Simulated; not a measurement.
# Structural relaxation of random alloy of the diamond Si-Ge line, x = 0.125 (64 atoms), part 3 of 3

How does random alloy of the diamond Si-Ge line, x = 0.125 (64 atoms) relax, and what do bonds, charges and levels look like afterwards?

Kohn-Sham DFT, PBE, PAW (set soft_2), plane waves.

The cell: 56 Si and 8 Ge. The host structure and its lattice constant were typed by rule, without a check against the phase diagram.

So far. Step 3 (Cell and atoms relaxed): The relaxation changed the energy by -10.9 meV/atom, and atoms moved by 0.042 Å r.m.s., 0.075 Å at most. Step 6 (Coarser k-mesh (Γ alone)): Forces differ from those of the single point at the relaxed geometry by 9.9 meV/Å r.m.s.; the energy by +105 meV/atom, the pressure by +0.67 GPa and the gap by +0.059 eV.

## 7. Functional HSE06

HSE06 mixes in a quarter of exact exchange at short range, which counters self-interaction, at a higher cost.

This step: Kohn-Sham DFT, HSE06, PAW (set soft_2), plane waves.

Contents of input.yaml:

```yaml
crystal:
  lattice:
    - [11.00384, 0.00016, 0.00063]
    - [0.00016, 11.00243, -0.00143]
    - [0.00063, -0.00143, 11.00287]
  atoms:
    [... the 64 atom lines of step 5 ...]
kpoints:
  mp_grid: { grid: [1, 1, 1] }
hamiltonian:
  xc: hse06
scf:
  occupations: { method: fermi_dirac, width: 0.025 }
output:
  forces: true
  stress: true
  populations: true
  dos:
    method: { smearing: { sigma: 0.08 } }
    de: 0.05
    projected: { site_lists: { Ge: [Ge], Si: [Si] } }
  eigenvalues: true
```

Started as:

```
dft run input.yaml --threads 4 --pin off --max-ram 8192MiB --backend cpu --events-out ev --progress --plain --runs-dir out
```

Numbers of over 12 decimals in the logs are rounded to 6 here.

What it wrote:

```text
Warning: output.stress: scf.convergence.dr2_threshold = 1e-7 eV (the SCF's general default) is looser than the 1.6e-9 eV advised for a printed stress (1e-10 eV for each atom of the cell: 64, of which 16 are counted). What an SCF threshold leaves in a stress goes as its square root, and in the free energy as the threshold itself, and one threshold admits the most on a small cell: [...]
Warning: output.stress: scf.exx.energy_threshold = 1e-6 eV is looser than the 1.6e-7 eV advised for a stress under a hybrid functional (1e-8 eV for each atom of the cell: 64, of which 16 are counted). Every SCF of the exchange loop can meet its threshold on dr2 while the loop round them stops early: [...]
exact exchange: scf.exx.singularity resolves to wigner_seitz, which cuts the screened interaction at the faces of the exchange supercell's Wigner-Seitz cell, so that each pair interacts once, at the shortest of its separations (the periodic images that this leaves out come, [...]
[...]
Crystal: 64 atoms, lattice volume = 1332.106 Å³
Basis set: ecut = 420 eV, 25967 PW (Γ), exchange–correlation on 150×150×150 points (8 copies of the dense FFT grid, shifted against one another)
Bands: 232, of which v1, the nominal top of the filled ones, is band 168 counted from 1 (167 counted from 0)
Symmetry: 1 space group operations
[...]
k-points: 1
[...]
SCF iter   1: F=—  HF=-69957.748372 eV  |F-HF|=—  |Δ(HF+E_count)|=         —  Δρ=1.73e-3  dr2=7.00e-2  ethr=1.77e-3  ⟨swp⟩=18.0  Hψ=1559  notcnv=0  reapply=1
[...]
SCF iter   4: F=—  HF=-69957.749392 eV  |F-HF|=—  |Δ(HF+E_count)|=   2.85e-4  Δρ=6.76e-5  dr2=4.88e-5  ethr=1.29e-8  ⟨swp⟩=5.0  Hψ=1157  notcnv=0
SCF iter   5: F=-69957.749427 eV  HF=-69957.749428 eV  |F-HF|=1.32e-6  |Δ(HF+E_count)|=   3.57e-5  Δρ=2.63e-5  dr2=1.66e-5  ethr=1.29e-8  ⟨swp⟩=3.0  Hψ=499  notcnv=0
SCF 1 stopped early in 5 iterations: F = -69957.749427 eV  dr2 = 1.66e-5
[...]
Exchange kernel: α = 0.2500, screened, ω = 0.2079 Å⁻¹, Wigner–Seitz truncation, v(0) = 948.2400 eV·Å³, q-mesh 1×1×1, nearest image of the exchange supercell L = 11.00 Å, pair-density grid 48×48×48, without the augmentation charges, whose exchange is taken in its separable form (sized by the pseudopotential files, [...]
Frozen-core exchange: fock
SCF iter   1: F=—  HF=-69992.626310 eV  |F-HF|=—  |Δ(HF+E_count)|=         —  Δρ=5.22e-3  dr2=1.82e-1  ethr=4.93e-8  ⟨swp⟩=14.0  Hψ=1583  notcnv=0
[...]
SCF iter   7: F=—  HF=-69992.633244 eV  |F-HF|=—  |Δ(HF+E_count)|=   3.81e-3  Δρ=1.44e-4  dr2=8.38e-4  ethr=4.43e-8  ⟨swp⟩=5.0  Hψ=718  notcnv=0
SCF iter   8: F=-69992.633045 eV  HF=-69992.633053 eV  |F-HF|=7.71e-6  |Δ(HF+E_count)|=   1.91e-4  Δρ=2.51e-5  dr2=2.10e-5  ethr=4.43e-8  ⟨swp⟩=4.0  Hψ=509  notcnv=0
SCF 2 stopped early in 8 iterations: F = -69992.633045 eV  dr2 = 2.10e-5
  Residual-converged pass: ⟨swp⟩=4.0  Hψ=688  notcnv=0  max |occ|·‖R‖ = 6.7e-6 eV (tolerance 6.7e-6 eV)  dr2=2.08e-5  dr2_onsite=3.18e-7  max |Δocc| = 4.4e-16
[...]
hybrid outer 1: dexx = +1.484e-1 eV, tail = 1.69e-4 eV
[...]
Frozen-core exchange: fock
SCF iter   1: F=—  HF=-69992.633137 eV  |F-HF|=—  |Δ(HF+E_count)|=         —  Δρ=2.93e-5  dr2=1.25e-5  ethr=2.52e-7  ⟨swp⟩=8.0  Hψ=638  notcnv=0
[...]
SCF iter   5: F=—  HF=-69992.633138 eV  |F-HF|=—  |Δ(HF+E_count)|=   1.57e-7  Δρ=9.32e-7  dr2=9.75e-8  ethr=2.36e-11  ⟨swp⟩=6.0  Hψ=671  notcnv=0
SCF iter   6: F=-69992.633138 eV  HF=-69992.633138 eV  |F-HF|=8.00e-9  |Δ(HF+E_count)|=   1.60e-8  Δρ=2.99e-7  dr2=7.47e-9  ethr=2.36e-11  ⟨swp⟩=3.0  Hψ=440  notcnv=0
SCF 3 converged in 6 iterations: F = -69992.633138 eV  dr2 = 7.47e-9
[...]
hybrid outer 2: dexx = +3.883e-6 eV, tail = 3.62e-8 eV, Δε = 1.74e-3 eV (about 3.53e-5 eV left of the loop's levels), ΔF = 2.85e-3 eV/Å (tail 2.10e-4)
hybrid SCF converged: 2 outer / 14 inner (+5 warm-up), last move |dexx| = 3.88e-6 eV, tail = 3.62e-8 eV
Stability not checked: this state was not tested for a lower state beside it, because the functional holds exact exchange (a hybrid, or Hartree-Fock), whose exchange loop this test does not read (fock_operator; see scf.lower_state_search)
Free energy (F): -69992.633138 eV
Frozen-core exchange: fock
[...]
Internal energy: -69992.633138 eV  (E = F + TS)
E sigma→0 (E₀):  -69992.633138 eV
Fermi energy:    6.630384 eV
[...]
Σ components = -69992.633138   (vs F -69992.633138, Δ=1.46e-11)
--- Forces (eV/Å), atoms counted from 1 ---
  atom   1  Si     0.00508548    -0.00557739     0.00000064
  atom   2  Si    -0.00899224    -0.00813190     0.00900897
  atom   3  Si     0.04425789     0.04398186     0.03247698
  atom   4  Ge    -0.03942205     0.03669404     0.04403095
[...]
atom  64  Si     0.00069827    -0.00623480     0.00502336
  max |Σ_I F_I| component: 4.65e-5 eV/Å
--- Stress (GPa, compression-positive) ---
       -1.062033       0.006394      -0.006551
        0.006394      -1.050001       0.015869
       -0.006551       0.015869      -1.053931
  P = ⅓ Tr σ = -1.0553 GPa (-10.553 kbar)
--- Band table (eV) ---
[...]
--- Löwdin populations: 64 sites ---
  site symbol       q [e]
     0     Si      3.9645
     1     Si      3.9626
     2     Si      3.9425
[...]
63     Si      3.9599
  spilling = 0.006848 (of n_electrons = 336.000000)
```

The job ended after 2.8 min (4 threads of Arm Neoverse V1, shared host; peak memory 3.1 GiB).

The program notes that the exchange threshold is loose for the stress and the SCF threshold is loose for the stress.

Geometry and reference: those of the coarser k-mesh.

Forces differ from the reference by 20 meV/Å r.m.s.; the pressure by -1.7 GPa and the gap by +0.62 eV. It took 12 times the reference's time (shared host, so rough).

Read from the output:

| Item | Value |
| --- | --- |
| free energy | -69992.6331 eV |
| free energy per atom | -1093.6349 eV/atom |
| SCF cycles | 19 |
| pressure | -1.055 GPa |
| r.m.s. force component | 0.02634 eV/Å |
| longest force | 0.08354 eV/Å |
| Fermi energy | 6.63 eV |
| gap (highest filled to lowest empty level) | 1.276 eV |
| spilling of the projection | 0.006848 |

Length of the force by element:

```tsv
element	coordination	atoms	mean length of the force (eV/Å)	spread	least	most
Ge	all	8	0.0339	0.0269	0.0038	0.0696
Si	all	56	0.0344	0.0304	0.0027	0.0835
```

Löwdin charges by element (they lack the spilled electrons, 0.036 e an atom on average):

```tsv
element	coordination	atoms	mean charge (e)	spread	least	most
Ge	all	8	-0.0375	0.0092	-0.0495	-0.0276
Si	all	56	0.0464	0.0118	0.0345	0.0763
```

Charge against the make-up of the first shell:

```tsv
Ge neighbours of Si	atoms	mean charge (e)
0	33	0.038
1	18	0.055
2	5	0.074
```

Density of states as counts of states in windows of 1 eV (from the Fermi level), total and the larger projections:

```tsv
from (eV)	to (eV)	total	Si p	Si s	Ge p
-18	-14	0.0	0.0	0.0	0.0
-14	-13	2.0	0.0	1.7	0.0
-13	-12	12.0	2.8	7.2	0.4
-12	-11	32.0	7.8	19.8	1.1
-11	-10	0.0	0.0	0.0	0.0
-10	-9	35.7	12.3	18.8	1.6
-9	-8	8.3	5.2	2.1	0.7
-8	-7	0.1	0.1	0.0	0.0
-7	-6	23.9	11.8	9.3	1.5
-6	-5	0.0	0.0	0.0	0.0
-5	-4	60.0	46.4	6.0	6.2
-4	-3	12.0	10.4	0.0	1.5
-3	-2	49.7	44.0	0.0	5.2
-2	-1	14.3	10.8	0.0	3.3
-1	0	6.0	4.8	0.0	1.0
0	1	12.5	5.9	3.3	0.6
1	2	19.5	8.9	7.0	1.2
2	3	31.3	18.6	5.4	2.4
3	4	28.7	13.6	3.4	1.9
```

The stored curve holds about 256 of the 336 electrons; the rest, give or take the few that broadening carries across the Fermi level, lie in deeper levels below its range.

The levels nearest the highest filled one (over half full), pooled over k-points and spins:

```tsv
level less the highest filled one (eV)	occupation
-1.26	2
-1.23	2
-1.18	2
-0.0055	2
-0.0029	2
0	2
1.28	0
1.28	0
1.33	0
1.34	0
1.38	0
1.40	0
```

## 8. Functional r2SCAN (500 eV)

The meta-GGA r2SCAN uses the kinetic energy density as well as the density and its gradient. Besides, the cutoff goes from 420 to 500 eV.

This step: Kohn-Sham DFT, r2SCAN, PAW (set soft_2), plane waves.

Changes to input.yaml since step 7:

```diff
@@ -8,5 +8,5 @@
 kpoints:
-  mp_grid: { grid: [1, 1, 1] }
+  mp_grid: { grid: [2, 2, 2] }
 hamiltonian:
-  xc: hse06
+  xc: r2scan
 scf:
```

What it wrote:

```text
[...]
Crystal: 64 atoms, lattice volume = 1332.106 Å³
Basis set: ecut = 500 eV, 33833 PW (Γ), exchange–correlation on 324×324×324 points (64 copies of the dense FFT grid, shifted against one another)
Bands: 232, of which v1, the nominal top of the filled ones, is band 168 counted from 1 (167 counted from 0)
Symmetry: 1 space group operations
[...]
k-points: 8
[...]
SCF iter   1: F=—  HF=-70210.085107 eV  |F-HF|=—  |Δ(HF+E_count)|=         —  Δρ=3.91e-3  dr2=2.42e-1  dr2_τ=3.33e-1  ethr=1.77e-3  ⟨swp⟩=6.5  Hψ=8457  notcnv=0  defer=162
[...]
SCF iter   7: F=—  HF=-70210.472951 eV  |F-HF|=—  |Δ(HF+E_count)|=   3.88e-7  Δρ=3.03e-6  dr2=1.24e-7  dr2_τ=1.31e-9  ethr=2.98e-11  ⟨swp⟩=15.8  Hψ=12054  notcnv=0
SCF iter   8: F=-70210.472951 eV  HF=-70210.472951 eV  |F-HF|=9.84e-9  |Δ(HF+E_count)|=   8.27e-8  Δρ=9.31e-7  dr2=1.42e-8  dr2_τ=1.49e-10  ethr=2.98e-11  ⟨swp⟩=4.0  Hψ=5914  notcnv=0
SCF 1 converged in 8 iterations: F = -70210.472951 eV  dr2 = 1.42e-8
[...]
SCF converged after 8 iterations
Free energy (F): -70210.472951 eV
[...]
Internal energy: -70210.472951 eV  (E = F + TS)
E sigma→0 (E₀):  -70210.472951 eV
Entropy (-TS):   -0.000000 eV (-0.000 meV/atom)
Fermi energy:    6.613027 eV
[...]
Σ components = -70210.472951   (vs F -70210.472951, Δ=0.00e0)
--- Forces (eV/Å), atoms counted from 1 ---
  atom   1  Si     0.01242059     0.00022734    -0.00087454
  atom   2  Si     0.00546974     0.00160753     0.01209455
  atom   3  Si     0.04059441     0.04523021     0.04099614
  atom   4  Ge    -0.02626206     0.02804599     0.03656843
[...]
atom  64  Si     0.00021094    -0.00397533     0.00179866
  max |Σ_I F_I| component: 1.39e-5 eV/Å
--- Stress (GPa, compression-positive) ---
       -1.603714       0.003472      -0.008953
        0.003472      -1.592107       0.017663
       -0.008953       0.017663      -1.595970
  P = ⅓ Tr σ = -1.5973 GPa (-15.973 kbar)
--- Band table (eV; the first three rows and the last of 8) ---
[...]
--- Löwdin populations: 64 sites ---
  site symbol       q [e]
     0     Si      3.9641
     1     Si      3.9624
     2     Si      3.9366
[...]
63     Si      3.9597
  spilling = 0.007036 (of n_electrons = 336.000000)
```

The job ended after 3.9 min (4 threads; peak memory 5.8 GiB; 14 min of CPU time).

The program notes that it cut back its work space to fit the memory limit.

Geometry and reference: those of the single point at the relaxed geometry.

Forces differ from those of the single point at the relaxed geometry by 28 meV/Å r.m.s.; the pressure by -1.6 GPa and the gap by +0.19 eV. It took 3.9 min and 8 cycles; the reference's time can't be set against it, since the two runs asked for unlike analyses.

## 9. Functional PBEsol

PBEsol restores the gradient expansion of exchange for slowly varying densities and usually gives shorter bonds in solids than PBE.

This step: Kohn-Sham DFT, PBEsol, PAW (set soft_2), plane waves.

Changes to input.yaml since step 8:

```diff
@@ -10,3 +10,3 @@
 hamiltonian:
-  xc: r2scan
+  xc: pbesol
 scf:
```

What it wrote:

```text
[...]
Crystal: 64 atoms, lattice volume = 1332.106 Å³
Basis set: ecut = 420 eV, 25967 PW (Γ), exchange–correlation on 150×150×150 points (8 copies of the dense FFT grid, shifted against one another)
Bands: 232, of which v1, the nominal top of the filled ones, is band 168 counted from 1 (167 counted from 0)
Symmetry: 1 space group operations
[...]
k-points: 8
[...]
SCF iter   1: F=—  HF=-68830.928335 eV  |F-HF|=—  |Δ(HF+E_count)|=         —  Δρ=2.96e-3  dr2=1.70e-1  ethr=1.77e-3  ⟨swp⟩=6.2  Hψ=8278  notcnv=0  defer=199
[...]
SCF iter   7: F=—  HF=-68830.892037 eV  |F-HF|=—  |Δ(HF+E_count)|=   9.13e-7  Δρ=2.41e-6  dr2=8.42e-8  ethr=2.98e-11  ⟨swp⟩=13.8  Hψ=12832  notcnv=0
SCF iter   8: F=-68830.892037 eV  HF=-68830.892037 eV  |F-HF|=2.76e-8  |Δ(HF+E_count)|=   2.71e-8  Δρ=9.42e-7  dr2=1.16e-8  ethr=2.50e-11  ⟨swp⟩=4.0  Hψ=5872  notcnv=0
SCF 1 converged in 8 iterations: F = -68830.892037 eV  dr2 = 1.16e-8
[...]
SCF converged after 8 iterations
Free energy (F): -68830.892037 eV
[...]
Internal energy: -68830.892017 eV  (E = F + TS)
E sigma→0 (E₀):  -68830.892027 eV
Entropy (-TS):   -0.000021 eV (-0.000 meV/atom)
Fermi energy:    6.501289 eV
[...]
Σ components = -68830.892037   (vs F -68830.892037, Δ=0.00e0)
--- Forces (eV/Å), atoms counted from 1 ---
  atom   1  Si     0.00494566     0.00299579     0.00510592
  atom   2  Si     0.00583912     0.00006769     0.00524879
  atom   3  Si     0.02536750     0.02824143     0.02519264
  atom   4  Ge    -0.02087923     0.02144099     0.02439910
[...]
atom  64  Si     0.00051683    -0.00341653     0.00077546
  max |Σ_I F_I| component: 2.25e-6 eV/Å
--- Stress (GPa, compression-positive) ---
       -1.975801       0.005100      -0.006962
        0.005100      -1.965916       0.015059
       -0.006962       0.015059      -1.969342
  P = ⅓ Tr σ = -1.9704 GPa (-19.704 kbar)
--- Band table (eV; the first three rows and the last of 8) ---
[...]
--- Löwdin populations: 64 sites ---
  site symbol       q [e]
     0     Si      3.9681
     1     Si      3.9662
     2     Si      3.9420
[...]
63     Si      3.9633
  spilling = 0.006346 (of n_electrons = 336.000000)
```

The job ended after 1.9 min (4 threads; peak memory 6.6 GiB).

Geometry and reference: those of the single point at the relaxed geometry.

Forces differ from those of the single point at the relaxed geometry by 19 meV/Å r.m.s.; the pressure by -2.0 GPa and the gap by -0.10 eV.

## 10. All settings compared

Each row is set against the single point at the relaxed geometry (Kohn-Sham DFT, PBE, PAW (set soft_2), plane waves; r.m.s. force component 0.00319 eV/Å). Energies are set beside the reference only for runs with its functional, potentials and electron count. Times are for 4 threads of Arm Neoverse V1, shared host. The reference's time includes grids, which some other runs skip.

```tsv
run	Δ force, r.m.s. (meV/Å)	Δ energy (meV/atom)	Δ pressure (GPa)	Δ gap (eV)	cycles	time	host memory (GiB)
reference	-	-	-	-	7	2 min	6.6
coarser k-mesh (Γ alone)	9.90	105	0.673	0.0594	8	15 s	1.2
functional r2SCAN (500 eV)	28.2	-	-1.59	0.186	8	3.9 min	5.8
functional PBEsol	18.8	-	-1.97	-0.103	8	1.9 min	6.6
```

## 11. What came out

| Property | Result |
| --- | --- |
| energy change in the relaxation | -10.94 meV/atom |
| r.m.s. displacement | 0.042 Å |
| largest displacement | 0.075 Å |
| free energy per atom | -1093.1972 eV/atom |
| density | 2.685 g/cm³ |
| pressure | -0.003076 GPa |
| r.m.s. force component | 0.00319 eV/Å |
| gap (highest filled to lowest empty level) | 0.5964 eV |
| wall time of the 7 DFT runs | 15 min |

Relaxation lowers the energy by 10.9 meV/atom and moves atoms by 0.042 Å r.m.s.; the r.m.s. force component goes from 0.35 to 0.0032 eV/Å. Displacements are taken in the final cell, so they leave out its strain. By the final cutoffs no bond was broken or made. The cell shrank by 0.2 % in volume. First to last step the energy falls by 0.700 eV, across changes of basis; the largest move, 0.07 Å, is that of Si24. The Si-Ge bonds go from 2.382 Å (spread 0.031) to 2.412 Å (spread 0.005). With the cutoffs above, all Ge atoms have 4 and all Si atoms have 4 bonded neighbours. The highest filled and lowest empty levels differ by 0.596 eV (on the run's k-points); a semilocal functional tends to put such gaps too low.

Among the changes of functional, dispersion, potentials or spin set against this reference, functional r2SCAN (500 eV) moves the forces most, by 28 meV/Å r.m.s.

[Logs are printed without paths, hosts, clocks, repeated set-up lines and the standing remarks that a program may print on its own settings, such as how far it seeks lower states.]

[Hosts, paths, dates, database ids (printed as entryN), source tags and the programs' standing remarks are cut or masked in the printed files.]
